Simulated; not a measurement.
# Y on Pt(110): change of the work function, part 5 of 5

Aim: the work function of Pt(110) at several coverages of Y (longbridge site), and the dipole that each adsorbate carries.

Plane-wave DFT, PBE, built-in PAW (the session's first sound run).

So far, work function, upper face (eV): step 2 (the clean slab) 5.32; step 5 (adsorbate added, k-mesh 8×11×1, coverage 1 ML) 3.43; step 7 (the slab at 0.25 ML, atoms frozen) 3.06; step 8 (the substrate of the 0.25 ML cell alone) 5.39; step 9 (the adsorbate layer of the 0.25 ML cell alone) 2.95.

## Step 11: A changed input

This step: plane-wave DFT, PBE, built-in PAW, but for the change named below.

System of this step: YPt5 (Y/Pt(110)). The cell holds 6 atoms: 5 Pt and 1 Y. Cell: a = 3.920 Å, b = 2.772 Å, c = 26.372 Å, α = 90.0°, β = 90.0°, γ = 90.0°. Vacuum lies along c.

A run with a changed input: it repeats the earlier run at 1 ML with scf.mixing.algorithm to broyden, scf.mixing.beta to 0.1, kpoints.mp_grid.shift to [0.5, 0.5, 0.0] and magnetization to spin_polarized: true.

input.yaml

```yaml
crystal:
  lattice:
    - [3.92, 0.0, 0.0]
    - [0.0, 2.7718585823, 0.0]
    - [0.0, 0.0, 26.3719773559]
  atoms:
    - { symbol: Pt, position: [0.0, 0.0, 0.3412713381], spin: 4.0 }
    - { symbol: Pt, position: [0.5, 0.5, 0.393824443], spin: 0.5 }
    - { symbol: Pt, position: [0.0, 0.0, 0.4478150589], spin: -1.0 }
    - { symbol: Pt, position: [0.5, 0.5, 0.5057406552], spin: -0.5 }
    - { symbol: Pt, position: [0.0, 0.0, 0.5523164039], spin: -2.0 }
    - { symbol: "Y", position: [0.5, 0.0, 0.6587286619], spin: -4.0 }
kpoints:
  mp_grid: { grid: [8, 11, 1], shift: [0.5, 0.5, 0.0] }
hamiltonian:
  xc: pbe
scf:
  occupations: { method: fermi_dirac, width: 0.1 }
  convergence: { dr2_threshold: 1.0e-08 }
  mixing: { algorithm: broyden, beta: 0.1 }
efield:
  axis: 3
  dipole_correction: true
  ramp_position: 0.97
  ramp_width: 0.06
relax:
  f_tol: 0.02
  max_steps: 60
  constraints: [{ sites: [0, 1] }]
output:
  bader: true
  write_potential: true
  write_density: true
  volumetric_format: npy
magnetization:
  spin_polarized: true
```

On the command line:

```sh
$ dft run input.yaml --threads 8 --pin off --max-ram 12288MiB --backend cpu --events-out ev --progress --plain --runs-dir out
```

Numbers of over 12 decimals in the logs are rounded to 6 here.

The log of the run:

```text
Warning: where an SCF of this run starts from atoms to list the orders of its open shells, Pt (site 0, from 0) starts with 1.00 μB on its 5d shell and 1.00 μB on its 6s shell, in the place of the 4.00 μB that the deck gives it: its open shells can hold no more by Hund's first rule. To start from spheres of the given moment, type scf.initial_density.shell_occupations: []
[...]
Crystal: 6 atoms, lattice volume = 286.550 Å³
Basis set: ecut = 420 eV, 5601 PW (Γ), exchange–correlation on 54×40×360 points (8 copies of the dense FFT grid, shifted against one another)
Bands: 68, of which v1, the nominal top of the filled ones, is band 51 counted from 1 (50 counted from 0)
Symmetry: 4 space group operations
k-points: 24 of 88
[...]
Starting moments: Σ|m| = 12 μB on 6 of 6 sites
[...]
SCF iter   1: F=—  HF=-66460.104948 eV  |F-HF|=—  |Δ(HF+E_count)|=         —  Δρ=2.59e-2 (↑2.39e-2 ↓2.59e-2)  dr2=8.52e0  dr2_m=4.93e-1  M=-1.123 μB ∫|m|=3.331 μB  β_m=0.23  ethr=3.10e-3  p=0.000 e·Å  D=5.68e-8 V/Å  ΔV_dip=-0.00 eV  dr2_dipole=5.64e-1  V_vac-E_F(+/−)=5.38/5.38 eV  ⟨swp⟩=7.4  Hψ=14347  notcnv=0  defer=90
[...]
SCF iter  61: F=-66460.932558 eV  HF=-66460.932558 eV  |F-HF|=1.46e-10  |Δ(HF+E_count)|=  4.37e-11  Δρ=1.69e-8 (↑1.69e-8 ↓1.48e-8)  dr2=9.73e-11  dr2_m=8.06e-14  M=-0.726 μB ∫|m|=0.733 μB  ethr=1.00e-12  p=0.107 e·Å  D=6.74e-2 V/Å  ΔV_dip=-1.78 eV  dr2_dipole=5.63e-11  V_vac-E_F(+/−)=3.57/5.35 eV  ⟨swp⟩=5.8  Hψ=14321  notcnv=0
SCF 1 converged in 61 iterations: F = -66460.932558 eV  dr2 = 9.73e-11
[...]
relax step   1: F+E_penalty+E_count = -66460.93255811 eV  Δ(F+E_penalty+E_count) = +0.000e0 eV  max|allowed force component| = 1.699e0 eV/Å  Δτ_max = 0.0000 Å  (61 SCF iters, accepted)
[...]
Starting moments: Σ|m| = 12 μB on 6 of 6 sites; this step starts from the density that it was given
[...]
SCF iter  48: F=-66461.460800 eV  HF=-66461.460800 eV  |F-HF|=4.37e-11  |Δ(HF+E_count)|=  2.62e-10  Δρ=1.41e-7 (↑1.33e-7 ↓1.41e-7)  dr2=9.97e-12  dr2_m=4.73e-11  M=-0.847 μB ∫|m|=0.857 μB  ethr=1.00e-12  p=0.108 e·Å  D=6.82e-2 V/Å  ΔV_dip=-1.80 eV  dr2_dipole=3.13e-13  V_vac-E_F(+/−)=3.58/5.38 eV  ⟨swp⟩=6.0  Hψ=13433  notcnv=0
the starting moments were not kept: the SCF closed with an absolute magnetisation of 8.5e-1 μB, where they sum to 12 μB in size (6 sites). That is at most 0.1 of that sum.
SCF 2 converged in 48 iterations: F = -66461.460800 eV  dr2 = 9.97e-12
[...]
relax step   2: F+E_penalty+E_count = -66461.46080029 eV  Δ(F+E_penalty+E_count) = -5.282e-1 eV  max|allowed force component| = 1.601e0 eV/Å  Δτ_max = 0.1974 Å  (48 SCF iters, accepted)
[...]
SCF iter  36: F=-66461.872257 eV  HF=-66461.872257 eV  |F-HF|=1.28e-9  |Δ(HF+E_count)|=   1.18e-9  Δρ=2.29e-7 (↑1.65e-7 ↓2.29e-7)  dr2=7.04e-10  dr2_m=6.09e-11  M=-0.746 μB ∫|m|=0.769 μB  ethr=1.00e-12  p=0.110 e·Å  D=6.94e-2 V/Å  ΔV_dip=-1.83 eV  dr2_dipole=2.58e-10  V_vac-E_F(+/−)=3.57/5.40 eV  ⟨swp⟩=7.6  Hψ=15818  notcnv=0
[...]
SCF 3 converged in 36 iterations: F = -66461.872257 eV  dr2 = 7.04e-10
relax step   3: F+E_penalty+E_count = -66461.87225697 eV  Δ(F+E_penalty+E_count) = -4.115e-1 eV  max|allowed force component| = 1.352e0 eV/Å  Δτ_max = 0.1908 Å  (36 SCF iters, accepted)
[...]
relax step   4: F+E_penalty+E_count = -66462.10287159 eV  Δ(F+E_penalty+E_count) = -2.306e-1 eV  max|allowed force component| = 5.017e-1 eV/Å  Δτ_max = 0.1950 Å  (42 SCF iters, accepted)
[...]
relax step   5: F+E_penalty+E_count = -66462.17083151 eV  Δ(F+E_penalty+E_count) = -6.796e-2 eV  max|allowed force component| = 1.703e-1 eV/Å  Δτ_max = 0.2000 Å  (33 SCF iters, accepted)
SCF iter   1: F=—  HF=-66462.155812 eV  |F-HF|=—  |Δ(HF+E_count)|=         —  Δρ=3.27e-3 (↑3.14e-3 ↓3.27e-3)  dr2=3.87e-2  dr2_m=2.46e-2  M=-0.442 μB ∫|m|=0.464 μB  β_m=0.40  ethr=4.05e-4  p=0.115 e·Å  D=7.26e-2 V/Å  ΔV_dip=-1.91 eV  dr2_dipole=1.42e-2  V_vac-E_F(+/−)=3.45/5.36 eV  ⟨swp⟩=3.5  Hψ=6358  notcnv=0  defer=310
[...]
SCF iter  45: F=-66462.174744 eV  HF=-66462.174744 eV  |F-HF|=4.95e-10  |Δ(HF+E_count)|=   4.19e-9  Δρ=2.47e-7 (↑2.47e-7 ↓2.20e-7)  dr2=6.85e-10  dr2_m=8.93e-11  M=-0.449 μB ∫|m|=0.465 μB  ethr=1.00e-12  p=0.115 e·Å  D=7.26e-2 V/Å  ΔV_dip=-1.91 eV  dr2_dipole=1.84e-11  V_vac-E_F(+/−)=3.47/5.38 eV  ⟨swp⟩=8.1  Hψ=17221  notcnv=0
[...]
SCF 6 converged in 45 iterations: F = -66462.174744 eV  dr2 = 6.85e-10
relax step   6: F+E_penalty+E_count = -66462.17474376 eV  Δ(F+E_penalty+E_count) = -3.912e-3 eV  max|allowed force component| = 1.364e-2 eV/Å  Δτ_max = 0.0497 Å  (45 SCF iters, accepted)
[...]
SCF converged after 45 iterations
Stability not checked: this state was not tested for a lower state beside it, because the mixer in use, unlike msr1, does not test its closes by its own steps (another_mixer; see scf.mixing.algorithm and scf.lower_state_search)
Magnetization: -0.4494 μB (50.2753 up, 50.7247 down)
Absolute magnetization: 0.4650 μB (∫|ρ↑−ρ↓|, with the PAW one-centre terms)
[...]
Per-site moments (μB) at R_I (Å): [(-0.00542484, 1.143392), (-0.000672619, 1.143392), (-0.012135, 1.143392), (-0.00574232, 1.143392), (-0.0051406, 1.100513), (-0.120058, 1.100513)]
Free energy (F): -66462.174744 eV
[...]
Internal energy: -66461.883554 eV  (E = F + TS)
E sigma→0 (E₀):  -66462.029149 eV
Entropy (-TS):   -0.291190 eV (-48.532 meV/atom)
Fermi energy:    4.440594 eV
Dipole field:    D = 0.072571 V/Å  (p = 0.114921 e·Å, saw-weighted, corrected)
Work function:   Φ+ = 3.4692 eV   Φ− = 5.3831 eV
[...]
--- Forces (eV/Å), atoms counted from 1 ---
  atom   1  Pt     0.00000000     0.00000000     0.48018594
  atom   2  Pt     0.00000000     0.00000000    -0.47456255
  atom   3  Pt     0.00000000     0.00000000     0.00951621
  atom   4  Pt     0.00000000     0.00000000    -0.00741997
  atom   5  Pt     0.00000000     0.00000000     0.00592249
  atom   6  Y      0.00000000     0.00000000    -0.01363576
  max |Σ_I F_I| component: 6.37e-6 eV/Å
--- Band table (eV; the first three rows and the last of 48) ---
  k-point 0 ↑: bands = [... 47 lower, 3.4860, 3.6317, 3.8792, 4.1796, 4.3383, 4.6172, 4.6849, 5.5170, ... 13 higher]
  k-point 1 ↑: bands = [... 47 lower, 3.5682, 3.6747, 4.0173, 4.2181, 4.4472, 4.6254, 5.0814, 5.7746, ... 13 higher]
  k-point 2 ↑: bands = [... 47 lower, 3.4581, 3.7684, 4.0561, 4.3539, 4.7318, 4.8897, 6.1673, 6.5437, ... 13 higher]
  k-point 23 ↓: bands = [... 47 lower, 4.4759, 4.5805, 4.5885, 4.6027, 5.6754, 6.2257, 7.0790, 7.8629, ... 13 higher]
--- Relaxed structure (6 steps of the walk, 6 accepted, 0 SCFs on fresh bases) ---
  F+E_penalty+E_count = -66462.17474376 eV   max|allowed force component| = 1.364e-2 eV/Å
  atoms:
    - { symbol: Pt, position: [0.0, 0.0, 0.341271] }
    - { symbol: Pt, position: [0.5, 0.5, 0.393824] }
    - { symbol: Pt, position: [0.0, 0.0, 0.449128] }
    - { symbol: Pt, position: [0.5, 0.5, 0.505194] }
    - { symbol: Pt, position: [0.0, 0.0, 0.558513] }
    - { symbol: Y, position: [0.5, 0.0, 0.627146] }
--- Bader charges: 6 sites ---
  site symbol  charge [e]  shift [e]    m [muB]
     0     Pt     -0.0410     0.0000    -0.0081
     1     Pt      0.0226     0.0000    -0.0005
     2     Pt      0.0005     0.0000    -0.0120
     3     Pt     -0.0930     0.0000    -0.0059
     4     Pt     -0.7613     0.0001    -0.0251
     5      Y      0.8721     0.0001    -0.3977
  estimated error of the sums over rays = 4.9e-4 e
```

Run time: 6.9 min. Hardware: 8 threads of Arm Neoverse V1, shared host; peak memory 2.8 GiB.

Relaxation path:

```tsv
step	energy less that of the first step (eV)	largest force component (eV/Å)
1	0.0000	1.6994
2	-0.5282	1.6011
3	-0.9397	1.3517
4	-1.1703	0.5017
5	-1.2383	0.1703
6	-1.2422	0.0136
```

The run keeps the 4 symmetry operations that it works with, so distortions that break them were not tested.

The atoms that moved most (Å):

```tsv
atom	dx	dy	dz	length
Y6	0.000	0.000	-0.833	0.833
Pt5	0.000	0.000	0.163	0.163
Pt3	0.000	0.000	0.035	0.035
Pt4	0.000	0.000	-0.014	0.014
```

The relaxed structure:

```xyz
6
Lattice="3.9200 0.0000 0.0000 0.0000 2.7719 0.0000 0.0000 0.0000 26.3720" Properties=species:S:1:pos:R:3
Pt    0.0000    0.0000    9.0000
Pt    1.9600    1.3859   10.3859
Pt    0.0000    0.0000   11.8444
Pt    1.9600    1.3859   13.3230
Pt    0.0000    0.0000   14.7291
Y     1.9600    0.0000   16.5391
```

Numbers from this step:

- energy at zero smearing: -66462.0291 eV
- total moment: -0.4494 μB
- site moments: -0.005425, -6.73e-4, -0.01213, -0.005742, -0.005141, -0.1201 μB
- work function, upper face: 3.469 eV
- work function, lower face: 5.383 eV
- dipole along the normal: 0.1149 e·Å
- step between the vacuum levels: -1.914 eV

Site moment by atom:

```tsv
atom	site moment (μB)
Pt1	-0.005
Pt2	-0.001
Pt3	-0.012
Pt4	-0.006
Pt5	-0.005
Y6	-0.120
```

```tsv
quantity	this run	earlier run	difference
work function, upper face (eV)	3.469	3.435	0.034
work function, lower face (eV)	5.383	5.364	0.019
dipole along the normal (e·Å)	0.1149	0.1159	-9.3e-4
total moment (μB)	-0.4494	0	-0.45
```

What moves beyond 0.01 in its unit (for the dipole 0.5 % and 5e-5 e·Å): total moment (-0.449 μB), work function, upper face (+0.0343 eV), work function, lower face (+0.0188 eV) and dipole along the normal (-0.00093 e·Å).

## Step 12: Varying the input: kpoints.mp_grid.shift = [0.5, 0.5, 0.0]

This step: plane-wave DFT, PBE, built-in PAW.

System of this step: Pt(110). The cell holds 5 atoms: 5 Pt. Cell: a = 3.920 Å, b = 2.772 Å, c = 23.544 Å, α = 90.0°, β = 90.0°, γ = 90.0°. Vacuum lies along c.

Another changed input: it repeats the earlier run at 0 ML with kpoints.mp_grid.shift to [0.5, 0.5, 0.0].

input.yaml, the sections that differ from step 11:

```yaml
crystal:
  lattice:
    - [3.92, 0.0, 0.0]
    - [0.0, 2.7718585823, 0.0]
    - [0.0, 0.0, 23.5437171645]
  atoms:
    - { symbol: Pt, position: [0.0, 0.0, 0.3822675891] }
    - { symbol: Pt, position: [0.5, 0.5, 0.4411337946] }
    - { symbol: Pt, position: [0.0, 0.0, 0.5] }
    - { symbol: Pt, position: [0.5, 0.5, 0.5588662054] }
    - { symbol: Pt, position: [0.0, 0.0, 0.6177324109] }
scf:
  occupations: { method: fermi_dirac, width: 0.1 }
  convergence: { dr2_threshold: 1.0e-08 }
output:
  write_potential: true
  write_density: true
  volumetric_format: npy
# kpoints, hamiltonian, efield, relax: as in step 11
# magnetization: removed
```

The log of the run:

```text
[...]
Crystal: 5 atoms, lattice volume = 255.819 Å³
Basis set: ecut = 420 eV, 4967 PW (Γ), exchange–correlation on 54×40×320 points (8 copies of the dense FFT grid, shifted against one another)
Bands: 54, of which v1, the nominal top of the filled ones, is band 45 counted from 1 (44 counted from 0)
Symmetry: 4 space group operations
k-points: 24 of 88
[...]
SCF iter   1: F=—  HF=-62612.576573 eV  |F-HF|=—  |Δ(HF+E_count)|=         —  Δρ=7.41e-3  dr2=7.66e-1  ethr=1.77e-3  p=0.000 e·Å  D=1.11e-13 V/Å  ΔV_dip=-0.00 eV  dr2_dipole=9.35e-9  V_vac-E_F(+/−)=4.97/4.97 eV  ⟨swp⟩=8.0  Hψ=5626  notcnv=0  defer=11
[...]
SCF iter  11: F=-62612.543683 eV  HF=-62612.543683 eV  |F-HF|=3.64e-10  |Δ(HF+E_count)|=   3.51e-8  Δρ=7.76e-7  dr2=4.76e-9  ethr=1.11e-11  p=-0.000 e·Å  D=-4.33e-9 V/Å  ΔV_dip=0.00 eV  dr2_dipole=1.40e-13  V_vac-E_F(+/−)=5.28/5.28 eV  ⟨swp⟩=10.0  Hψ=8897  notcnv=0
SCF 1 converged in 11 iterations: F = -62612.543683 eV  dr2 = 4.76e-9
[...]
relax step   1: F+E_penalty+E_count = -62612.54368312 eV  Δ(F+E_penalty+E_count) = +0.000e0 eV  max|allowed force component| = 1.263e0 eV/Å  Δτ_max = 0.0000 Å  (11 SCF iters, accepted)
[...]
SCF iter  11: F=-62612.639375 eV  HF=-62612.639375 eV  |F-HF|=6.55e-10  |Δ(HF+E_count)|=   1.95e-8  Δρ=9.27e-7  dr2=6.03e-9  ethr=1.11e-11  p=-0.001 e·Å  D=-8.63e-4 V/Å  ΔV_dip=0.02 eV  dr2_dipole=7.47e-10  V_vac-E_F(+/−)=5.30/5.28 eV  ⟨swp⟩=9.3  Hψ=8680  notcnv=0
SCF 2 converged in 11 iterations: F = -62612.639375 eV  dr2 = 6.03e-9
[...]
relax step   2: F+E_penalty+E_count = -62612.63937466 eV  Δ(F+E_penalty+E_count) = -9.569e-2 eV  max|allowed force component| = 2.570e-1 eV/Å  Δτ_max = 0.1948 Å  (11 SCF iters, accepted)
SCF iter   1: F=—  HF=-62612.647019 eV  |F-HF|=—  |Δ(HF+E_count)|=         —  Δρ=2.67e-3  dr2=8.49e-2  ethr=2.87e-4  p=-0.001 e·Å  D=-8.63e-4 V/Å  ΔV_dip=0.02 eV  dr2_dipole=2.23e-2  V_vac-E_F(+/−)=5.32/5.30 eV  ⟨swp⟩=3.0  Hψ=2560  notcnv=0  defer=25
[...]
SCF iter  10: F=-62612.644257 eV  HF=-62612.644257 eV  |F-HF|=6.53e-9  |Δ(HF+E_count)|=   3.22e-8  Δρ=8.55e-7  dr2=3.81e-9  ethr=1.11e-11  p=-0.002 e·Å  D=-1.55e-3 V/Å  ΔV_dip=0.04 eV  dr2_dipole=1.57e-10  V_vac-E_F(+/−)=5.33/5.29 eV  ⟨swp⟩=9.3  Hψ=8656  notcnv=0
SCF 3 converged in 10 iterations: F = -62612.644257 eV  dr2 = 3.81e-9
relax step   3: F+E_penalty+E_count = -62612.64425726 eV  Δ(F+E_penalty+E_count) = -4.883e-3 eV  max|allowed force component| = 3.137e-2 eV/Å  Δτ_max = 0.0328 Å  (10 SCF iters, accepted)
SCF iter   1: F=—  HF=-62612.644781 eV  |F-HF|=—  |Δ(HF+E_count)|=         —  Δρ=2.88e-4  dr2=1.69e-4  ethr=3.19e-5  p=-0.002 e·Å  D=-1.55e-3 V/Å  ΔV_dip=0.04 eV  dr2_dipole=5.52e-6  V_vac-E_F(+/−)=5.33/5.29 eV  ⟨swp⟩=2.0  Hψ=1997  notcnv=0  defer=25
[...]
SCF iter   7: F=-62612.644346 eV  HF=-62612.644346 eV  |F-HF|=4.47e-9  |Δ(HF+E_count)|=   5.02e-8  Δρ=9.66e-7  dr2=5.46e-9  ethr=1.11e-11  p=-0.002 e·Å  D=-1.40e-3 V/Å  ΔV_dip=0.03 eV  dr2_dipole=1.07e-9  V_vac-E_F(+/−)=5.33/5.29 eV  ⟨swp⟩=8.2  Hψ=9668  notcnv=0
SCF 4 converged in 7 iterations: F = -62612.644346 eV  dr2 = 5.46e-9
relax step   4: F+E_penalty+E_count = -62612.64434594 eV  Δ(F+E_penalty+E_count) = -8.868e-5 eV  max|allowed force component| = 8.829e-4 eV/Å  Δτ_max = 0.0059 Å  (7 SCF iters, accepted)
[...]
SCF converged after 7 iterations
Free energy (F): -62612.644346 eV
[...]
Internal energy: -62612.336585 eV  (E = F + TS)
E sigma→0 (E₀):  -62612.490465 eV
Entropy (-TS):   -0.307761 eV (-61.552 meV/atom)
Fermi energy:    3.103096 eV
Dipole field:    D = -0.001438 V/Å  (p = -0.002033 e·Å, saw-weighted, corrected)
Work function:   Φ+ = 5.3272 eV   Φ− = 5.2933 eV
[...]
--- Forces (eV/Å), atoms counted from 1 ---
  atom   1  Pt     0.00000000     0.00000000     0.65667291
  atom   2  Pt     0.00000000     0.00000000    -0.65786470
  atom   3  Pt     0.00000000     0.00000000     0.00064728
  atom   4  Pt     0.00000000     0.00000000     0.00088292
  atom   5  Pt     0.00000000     0.00000000    -0.00035516
  max |Σ_I F_I| component: 1.68e-5 eV/Å
--- Band table (eV; the first three rows and the last of 24) ---
  k-point 0: bands = [... 41 lower, 2.1105, 2.3445, 2.5991, 2.9276, 3.0042, 3.2283, 3.4143, 4.7998, ... 5 higher]
  k-point 1: bands = [... 41 lower, 2.2395, 2.3979, 2.5211, 2.7459, 2.9422, 3.2252, 3.4635, 5.2092, ... 5 higher]
  k-point 2: bands = [... 41 lower, 2.2516, 2.4320, 2.5154, 2.7676, 3.1304, 3.5060, 3.6124, 5.9050, ... 5 higher]
  k-point 23: bands = [... 41 lower, 3.1499, 3.1773, 3.2406, 3.3379, 4.5275, 4.8554, 7.3520, 7.6733, ... 5 higher]
--- Relaxed structure (4 steps of the walk, 4 accepted, 0 SCFs on fresh bases) ---
  F+E_penalty+E_count = -62612.64434594 eV   max|allowed force component| = 8.829e-4 eV/Å
  atoms:
    - { symbol: Pt, position: [0.0, 0.0, 0.3822675891] }
    - { symbol: Pt, position: [0.5, 0.5, 0.4411337946] }
    - { symbol: Pt, position: [0.0, 0.0, 0.501757] }
    - { symbol: Pt, position: [0.5, 0.5, 0.566662] }
    - { symbol: Pt, position: [0.0, 0.0, 0.618992] }
```

It took 18 s on 8 threads; peak memory 0.9 GiB; 2.2 min of CPU time.

The steps of the relaxation:

```tsv
step	energy less that of the first step (eV)	largest force component (eV/Å)
1	0.0000	1.2628
2	-0.0957	0.2570
3	-0.1006	0.0314
4	-0.1007	0.0009
```

The run keeps the 4 symmetry operations that it works with, so distortions that break them were not tested.

The atoms that moved most (Å):

```tsv
atom	dx	dy	dz	length
Pt4	0.000	0.000	0.184	0.184
Pt3	0.000	0.000	0.041	0.041
Pt5	0.000	0.000	0.030	0.030
```

The relaxed structure:

```
Pt
1.0
     3.92000    0.00000    0.00000
     0.00000    2.77186    0.00000
     0.00000    0.00000   23.54372
Pt
5
Direct
  0.00000 0.00000 0.38227
  0.50000 0.50000 0.44113
  0.00000 0.00000 0.50176
  0.50000 0.50000 0.56666
  0.00000 0.00000 0.61899
```

Numbers from this step:

```yaml
energy_at_zero_smearing: -62612.4905 eV
work_function_upper_face: 5.327 eV
work_function_lower_face: 5.293 eV
dipole_along_the_normal: -0.002033 e·Å
step_between_the_vacuum_levels: 0.03387 eV
```

```tsv
quantity	this run	earlier run	difference
work function, upper face (eV)	5.327	5.323	0.0044
work function, lower face (eV)	5.293	5.293	5.0e-5
dipole along the normal (e·Å)	-0.002033	-0.001774	-2.6e-4
```

What moves beyond 0.01 in its unit (for the dipole 0.5 % and 5e-5 e·Å): dipole along the normal (-0.000259 e·Å).

## Step 13: Summary of results

| Item | Value |
| --- | --- |
| work function of the clean face | 5.32 eV |
| work function at 0.25 ML | 3.06 eV |
| work function at 0.5 ML | 2.80 eV |
| work function at 1 ML | 3.43 eV |
| dipole per adsorbate at 0.25 ML, positive end outwards | 2.73 D |
| step of the potential from the moved charge at 0.25 ML, upper less lower side, atoms held | -2.38 eV |

In words: Y lowers the work function of Pt(110) at the lowest coverage, by 2.26 eV: the adsorbate layer has its positive end outwards. The dipole per adsorbate falls from 2.73 to 0.56 D as the layer fills. Neighbouring dipoles depolarise each other, and heights and bonding change with coverage too. The work function passes a minimum near 0.5 ML among the coverages run and rises again. At the highest coverage the adsorbates are pressed to about 2.8 Å, closer than unbonded atoms of this kind usually come, so a real layer may not reach it. The slab has 5 layers, at the tabulated experimental lattice constant, one starting site was run, and quantum-size effects of a slab this thin can reach one or two tenths of an eV. The main runs have no spin polarisation; a magnetic state could lie lower and would change these results.

[Logs are printed without paths, hosts, clocks, repeated set-up lines and the standing remarks that a program may print on its own settings, such as how far it seeks lower states.]

[Hosts, paths, dates, database ids (printed as entryN), source tags and the programs' standing remarks are cut or masked in the printed files.]

[Maps of the electrostatic potential energy from the program leave out the sawtooth potential of an applied field or a dipole correction, so their vacuum need not be flat; planar profiles and work functions include it.]
